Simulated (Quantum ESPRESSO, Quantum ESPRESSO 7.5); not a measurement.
**2H-WTe2, 1 layer against a metal electrode: a series in the charge of the slab**

What law, if any, do the results for 2H-WTe2, 1 layer against a metal electrode follow against the charge of the slab?

Main program and level: Quantum ESPRESSO 7.5; plane-wave DFT, PBE, GBRV ultrasoft pseudopotentials (geometry by pw.x at PBE-D3(BJ), GBRV ultrasoft).

**1. Starting point**

The cell holds 3 atoms: 2 Te and 1 W. Its edges and angles: a = 3.550 Å, b = 3.550 Å, c = 19.984 Å, α = 90.0°, β = 90.0°, γ = 120.0°. It derives from WTe2. Vacuum lies along c.

Set-up: The slab is relaxed neutral under PBE-D3(BJ), then held. ESM with bc3: vacuum below and a metal electrode about 6 Å above the top atoms. Fermi-Dirac smearing of 0.004 Ry and a dense mesh. Charges are set per cell from the starting area.

Members 2, 3, 4.5, 6, 7 and 8 took the same steps and show in the table alone.

**2. Variable-cell relaxation of the reference**

What the set-up leaves free in this member is relaxed.

File ref.relax.in:

```
&control
  prefix = 'ref.relax'
  outdir = './out'
  pseudo_dir = './pseudo'
  nstep = 80
  forc_conv_thr = 0.0004
  calculation = 'vc-relax'
  etot_conv_thr = 1e-06
/
&system
  ibrav = 0
  nat = 3
  ntyp = 2
  ecutwfc = 50
  ecutrho = 250
  vdw_corr = 'grimme-d3'
  dftd3_version = 4
  occupations = 'smearing'
  smearing = 'fd'
  degauss = 0.004
/
&electrons
  conv_thr = 1e-09
  mixing_beta = 0.4
  electron_maxstep = 120
  mixing_mode = 'plain'
/
&ions
/
&cell
  cell_dofree = '2Dxy'
  press_conv_thr = 0.3
/
ATOMIC_SPECIES
  Te  127.6000  te_pbe_v1.uspp.F.UPF
  W   183.8400  w_pbe_v1.2.uspp.F.UPF
CELL_PARAMETERS angstrom
  3.55000000000000 0.00000000000000 0.00000000000000
  -1.77500000000000 3.07439018343476 0.00000000000000
  0.00000000000000 0.00000000000000 19.98363184376602
ATOMIC_POSITIONS crystal
  Te  0.333333333300 0.666666666700 0.400327631261
  W   0.000000000000 0.000000000000 0.500000000000
  Te  0.333333333300 0.666666666700 0.599672368739
K_POINTS automatic
  12 12 1 0 0 0
```

On the command line:

```console
$ OMP_NUM_THREADS=1 mpirun -n 4 pw.x -nk 4 -in ref.relax.in > ref.relax.out
```

Log:

```text
Program PWSCF v.7.5 starts
[citation notice left out]

     Parallel version (MPI & OpenMP), running on       4 processor cores
     Number of MPI processes:                 4
     Threads/MPI process:                     1

     MPI processes distributed on     1 nodes
[...]
Current dimensions of program PWSCF are:
     Max number of different atomic species (ntypx) = 10
     Max number of k-points (npk) =  40000
     Max angular momentum in pseudopotentials (lmaxx) =  4
     Message from routine setup:
     using ibrav=0 with symmetry is DISCOURAGED, use correct ibrav instead

     K-points division:     npool     =       4
     Subspace diagonalization in iterative solution of the eigenvalue problem:
     a serial algorithm will be used

     G-vector sticks info
     --------------------
     sticks:   dense  smooth     PW     G-vecs:    dense   smooth      PW
     Sum         769     613    187                98207    70105   11283

     Using Slab Decomposition

     bravais-lattice index     =            0
     lattice parameter (alat)  =       6.7085  a.u.
     unit-cell volume          =    1471.8324 (a.u.)^3
     number of atoms/cell      =            3
     number of atomic types    =            2
     number of electrons       =        26.00
     number of Kohn-Sham states=           17
     kinetic-energy cutoff     =      50.0000  Ry
     charge density cutoff     =     250.0000  Ry
     scf convergence threshold =      1.0E-09
     mixing beta               =       0.4000
     number of iterations used =            8  plain     mixing
     energy convergence thresh.=      1.0E-06
     force convergence thresh. =      4.0E-04
     press convergence thresh. =      3.0E-01
     Exchange-correlation= SLA  PW   PBE  PBE
                           (   1   4   3   4   0   0   0)
     nstep                     =           80

     celldm(1)=   6.708528  celldm(2)=   0.000000  celldm(3)=   0.000000
     celldm(4)=   0.000000  celldm(5)=   0.000000  celldm(6)=   0.000000

     crystal axes: (cart. coord. in units of alat)
               a(1) = (   1.000000   0.000000   0.000000 )
               a(2) = (  -0.500000   0.866025   0.000000 )
               a(3) = (   0.000000   0.000000   5.629192 )

     reciprocal axes: (cart. coord. in units 2 pi/alat)
               b(1) = (  1.000000  0.577350 -0.000000 )
               b(2) = (  0.000000  1.154701  0.000000 )
               b(3) = (  0.000000 -0.000000  0.177645 )

     PseudoPot. # 1 for Te read from file:
     ./pseudo/te_pbe_v1.uspp.F.UPF
     Pseudo is Ultrasoft + core correction, Zval =  6.0
     Generated by new atomic code, or converted to UPF format
     Using radial grid of  891 points,  5 beta functions with:
                l(1) =   0
                l(2) =   0
                l(3) =   1
                l(4) =   1
                l(5) =   2
     Q(r) pseudized with  6 coefficients,  rinner =    1.800   1.800   1.800
                                                       1.800   1.800

     PseudoPot. # 2 for W  read from file:
     ./pseudo/w_pbe_v1.2.uspp.F.UPF
     Pseudo is Ultrasoft + core correction, Zval = 14.0
     Generated by new atomic code, or converted to UPF format
     Using radial grid of  923 points,  8 beta functions with:
                l(1) =   0
                l(2) =   0
                l(3) =   0
                l(4) =   1
                l(5) =   1
                l(6) =   2
                l(7) =   2
                l(8) =   3
     Q(r) pseudized with  6 coefficients,  rinner =    1.350   1.350   1.350
                                                       1.350   1.350   1.350
                                                       1.350

     atomic species   valence    mass     pseudopotential
     Te                6.00   127.60000     Te( 1.00)
     W                14.00   183.84000     W ( 1.00)

     12 Sym. Ops. (no inversion) found

   Cartesian axes

     site n.     atom                  positions (alat units)
         1        Te     tau(   1) = (  -0.0000000   0.5773503   2.2535211  )
         2        W      tau(   2) = (   0.0000000   0.0000000   2.8145960  )
         3        Te     tau(   3) = (  -0.0000000   0.5773503   3.3756709  )

     --------------------------------------------
     DFT-D3 Dispersion Correction (3-body terms):
     --------------------------------------------
       Reference C6 values for interpolation:

         atom   Coordination number   C6
         Te         0.000           851.07
         Te         0.981           850.20
         Te         1.964           837.16
         W          0.000          1628.72
         W          1.929          1086.81
         W         10.915           796.19

       Values used:

         atom   Coordination number  R0_AB[au]  C6      C8
         Te         4.229            3.676    837.16  84978.05
         W          6.942            3.766    796.19 128250.55
         Te         4.229            3.676    837.16  84978.05

         Molecular C6 ( Ry / a.u.^6 ) =      7408.31

     number of k points=    19  Fermi-Dirac smearing, width (Ry)=  0.0040
                       cart. coord. in units 2pi/alat
        k(    1) = (   0.0000000   0.0000000   0.0000000), wk =   0.0138889
        k(    2) = (   0.0000000   0.0962250   0.0000000), wk =   0.0833333
        k(    3) = (   0.0000000   0.1924501   0.0000000), wk =   0.0833333
        k(    4) = (   0.0000000   0.2886751   0.0000000), wk =   0.0833333
        k(    5) = (   0.0000000   0.3849002   0.0000000), wk =   0.0833333
        k(    6) = (   0.0000000   0.4811252   0.0000000), wk =   0.0833333
        k(    7) = (   0.0000000  -0.5773503   0.0000000), wk =   0.0416667
        k(    8) = (   0.0833333   0.1443376   0.0000000), wk =   0.0833333
        k(    9) = (   0.0833333   0.2405626   0.0000000), wk =   0.1666667
        k(   10) = (   0.0833333   0.3367877   0.0000000), wk =   0.1666667
[...]
k(   19) = (   0.3333333   0.5773503   0.0000000), wk =   0.0277778

     Dense  grid:    98207 G-vectors     FFT dimensions: (  36,  36, 192)

     Smooth grid:    70105 G-vectors     FFT dimensions: (  32,  32, 180)

     Estimated max dynamical RAM per process >     245.82 MB

     Estimated total dynamical RAM >     911.36 MB

     Initial potential from superposition of free atoms

     starting charge      25.8992, renormalised to      26.0000

     negative rho (up, down):  6.218E-02 0.000E+00
     Starting wfcs are   21 randomized atomic wfcs

     total cpu time spent up to now is        1.8 secs

[...]
atom    1 type  1   force =    -0.00000000   -0.00000000    0.06092548
     atom    2 type  2   force =     0.00000000    0.00000000    0.00000000
     atom    3 type  1   force =     0.00000000    0.00000000   -0.06092548

     Total force =     0.086162     Total SCF correction =     0.000005

     Computing stress (Cartesian axis) and pressure

     negative rho (up, down):  6.734E-02 0.000E+00
          total   stress  (Ry/bohr**3)                   (kbar)     P=      -27.65
  -0.00012623   0.00000000   0.00000000          -18.57        0.00        0.00
   0.00000000  -0.00012623  -0.00000000            0.00      -18.57       -0.00
  -0.00000000   0.00000000  -0.00031144           -0.00        0.00      -45.81

     Energy error            =      1.3E-02 Ry
     Gradient error          =      6.1E-02 Ry/Bohr
     Cell gradient error     =      1.9E+01 kbar

     number of scf cycles    =   2
     number of bfgs steps    =   1

     enthalpy           old  =    -212.2012537030 Ry
     enthalpy           new  =    -212.2140664515 Ry

     CASE: enthalpy          _new < enthalpy          _old

     new trust radius        =       0.0861056355 bohr
     new conv_thr            =       0.0000000010 Ry

     new unit-cell volume =   1446.25065 a.u.^3 (   214.31223 Ang^3 )
     density =      3.40178 g/cm^3

CELL_PARAMETERS (angstrom)
   3.519013693   0.000000000   0.000000000
  -1.759506846   3.047555254   0.000000000
   0.000000000   0.000000000  19.983631844

ATOMIC_POSITIONS (crystal)
Te               0.3333333333        0.6666666667        0.4046805935
W                0.0000000000        0.0000000000        0.5000000000
Te               0.3333333333        0.6666666667        0.5953194065

[...]
NEW-OLD atomic charge density approx. for the potential
     New effective cutoffs (rho, wfc):  253.92   50.87

     negative rho (up, down):  6.751E-02 0.000E+00

     total cpu time spent up to now is       45.5 secs

     per-process dynamical memory:    99.5 Mb

     Self-consistent Calculation

     iteration #  1     ecut=    50.00 Ry     beta= 0.40
     Davidson diagonalization with overlap
     ethr =  1.00E-06,  avg # of iterations =  7.3

     negative rho (up, down):  6.751E-02 0.000E+00

     total cpu time spent up to now is       48.4 secs

     total energy              =    -212.22317461 Ry
     estimated scf accuracy    <       0.00202559 Ry

[...]
iteration # 10     ecut=    50.00 Ry     beta= 0.40
[...]
negative rho (up, down):  6.750E-02 0.000E+00

[...]
End of self-consistent calculation

[...]
the Fermi energy is     1.2551 ev

!    total energy              =    -212.22398825 Ry
     estimated scf accuracy    <          4.8E-11 Ry
     smearing contrib. (-TS)   =      -0.00000033 Ry
     internal energy E=F+TS    =    -212.22398792 Ry

     The total energy is F=E-TS. E is the sum of the following terms:
     one-electron contribution =    -839.56955430 Ry
     hartree contribution      =     420.41480014 Ry
     xc contribution           =     -70.07799744 Ry
     ewald contribution        =     277.09096329 Ry
     DFT-D3 Dispersion         =      -0.08219961 Ry

     convergence has been achieved in  10 iterations

     negative rho (up, down):  6.750E-02 0.000E+00

     Forces acting on atoms (cartesian axes, Ry/au):

     atom    1 type  1   force =     0.00000000    0.00000000    0.03880638
     atom    2 type  2   force =    -0.00000000   -0.00000000    0.00000000
     atom    3 type  1   force =     0.00000000    0.00000000   -0.03880638

     Total force =     0.054881     Total SCF correction =     0.000015

     Computing stress (Cartesian axis) and pressure

     negative rho (up, down):  6.750E-02 0.000E+00
          total   stress  (Ry/bohr**3)                   (kbar)     P=      -16.49
  -0.00006975  -0.00000000   0.00000000          -10.26       -0.00        0.00
  -0.00000000  -0.00006975   0.00000000           -0.00      -10.26        0.00
   0.00000000   0.00000000  -0.00019669            0.00        0.00      -28.93

     Energy error            =      9.9E-03 Ry
     Gradient error          =      3.9E-02 Ry/Bohr
     Cell gradient error     =      1.0E+01 kbar

     number of scf cycles    =   3
     number of bfgs steps    =   2

     enthalpy           old  =    -212.2140664515 Ry
     enthalpy           new  =    -212.2239882524 Ry

     CASE: enthalpy          _new < enthalpy          _old

     new trust radius        =       0.1291584532 bohr
     new conv_thr            =       0.0000000010 Ry

     new unit-cell volume =   1428.74183 a.u.^3 (   211.71770 Ang^3 )
     density =      3.44347 g/cm^3

CELL_PARAMETERS (angstrom)
   3.497647618   0.000000000   0.000000000
  -1.748823809   3.029051691   0.000000000
   0.000000000   0.000000000  19.983631844

ATOMIC_POSITIONS (crystal)
Te               0.3333333333        0.6666666667        0.4081007781
W               -0.0000000000       -0.0000000000        0.5000000000
Te               0.3333333333        0.6666666667        0.5918992219

[...]
NEW-OLD atomic charge density approx. for the potential
     New effective cutoffs (rho, wfc):  257.00   51.50

     negative rho (up, down):  6.774E-02 0.000E+00

     total cpu time spent up to now is       66.5 secs

     per-process dynamical memory:    99.5 Mb

[...]
!    total energy              =    -212.22946613 Ry
[...]
Total force =     0.001239     Total SCF correction =     0.000003
[...]
number of bfgs steps    =   3
[...]
new trust radius        =       0.0070192374 bohr
[...]
!    total energy              =    -212.22952565 Ry
[...]
Total force =     0.002381     Total SCF correction =     0.000004
[...]
number of bfgs steps    =   4
[...]
new trust radius        =       0.0108199064 bohr
[...]
!    total energy              =    -212.22959437 Ry
[...]
Total force =     0.003989     Total SCF correction =     0.000003
[...]
number of bfgs steps    =   5
[...]
new trust radius        =       0.0119018970 bohr
[...]
!    total energy              =    -212.22966252 Ry
[...]
Total force =     0.003994     Total SCF correction =     0.000007
[...]
number of bfgs steps    =   6
[...]
new trust radius        =       0.0178528456 bohr
[...]
!    total energy              =    -212.22973174 Ry
[...]
Total force =     0.002296     Total SCF correction =     0.000007
[...]
number of bfgs steps    =   7
[...]
new trust radius        =       0.0071305569 bohr
[...]
!    total energy              =    -212.22974360 Ry
[...]
Total force =     0.000546     Total SCF correction =     0.000001
[...]
number of bfgs steps    =   8
[...]
new trust radius        =       0.0008684406 bohr
[...]
!    total energy              =    -212.22974413 Ry
[...]
Total force =     0.000119     Total SCF correction =     0.000001
[...]
Self-consistent Calculation

     iteration #  1     ecut=    50.00 Ry     beta= 0.40
     Davidson diagonalization with overlap
     ethr =  1.00E-06,  avg # of iterations = 13.1

     negative rho (up, down):  6.450E-02 0.000E+00

     total cpu time spent up to now is      199.7 secs

     total energy              =    -212.17459004 Ry
     estimated scf accuracy    <       0.17028951 Ry

[...]
iteration #  6
[key lines of the parts left out:]
total energy              =    -212.22963403 Ry
the Fermi energy is     1.2259 ev
convergence has been achieved in   6 iterations
```

It took 3.8 min on 4 MPI ranks of Arm Neoverse V1, shared host; peak memory 1.1 GiB.

Relaxation path:

```csv
step,energy less that of the first step (eV),largest force (eV/Å),volume (Å³)
1,0.0000,2.0126,218.10
2,-0.1743,1.5665,216.24
3,-0.3093,0.9978,214.31
4,-0.3838,0.0225,211.72
5,-0.3847,0.0433,212.11
6,-0.3856,0.0725,212.72
7,-0.3865,0.0726,213.39
8,-0.3875,0.0417,214.39
9,-0.3876,0.0099,214.79
10,-0.3876,0.0022,214.77
11,-0.3868,0.0022,214.77
```

```
cell as run  before  after  change
      a (Å)   3.550  3.523  -0.8 %
      b (Å)   3.550  3.523  -0.8 %
```

The atoms that moved most (Å, along periodic axes as changes of fractional coordinates times the final cell, across vacuum about the mean position):

| atom | dx | dy | dz | length |
| --- | --- | --- | --- | --- |
| Te3 | 0.000 | 0.000 | -0.164 | 0.164 |
| Te1 | 0.000 | 0.000 | 0.164 | 0.164 |

The relaxed structure:

```cif
data_structure
_symmetry_space_group_name_H-M 'P 1'
_symmetry_Int_Tables_number 1
_cell_length_a 3.5228
_cell_length_b 3.5228
_cell_length_c 19.9836
_cell_angle_alpha 90.000
_cell_angle_beta 90.000
_cell_angle_gamma 120.000
_cell_volume 214.77
loop_
_atom_site_label
_atom_site_type_symbol
_atom_site_fract_x
_atom_site_fract_y
_atom_site_fract_z
_atom_site_occupancy
Te1 Te 0.33333 0.66667 0.40854 1
W2 W 0.00000 0.00000 0.50000 1
Te3 Te 0.33333 0.66667 0.59146 1
```

 The last row is no step: it is a fresh SCF in the final cell with a new plane-wave basis, +1 meV from the row before.

Read from the output:

| Property | Result |
| --- | --- |
| free energy | -2887.5319 eV |
| Fermi energy | 1.226 eV |

[end of part 1 of 3]

[Logs are printed without paths, hosts, clocks, repeated set-up lines and the standing remarks that a program may print on its own settings, such as how far it seeks lower states.]

[Hosts, paths, dates, database ids (printed as entryN), source tags and the programs' standing remarks are cut or masked in the printed files.]

[Maps of the electrostatic potential energy from the unnamed code leave out the sawtooth potential of an applied field or a dipole correction, so their vacuum need not be flat; planar profiles and work functions include it.]
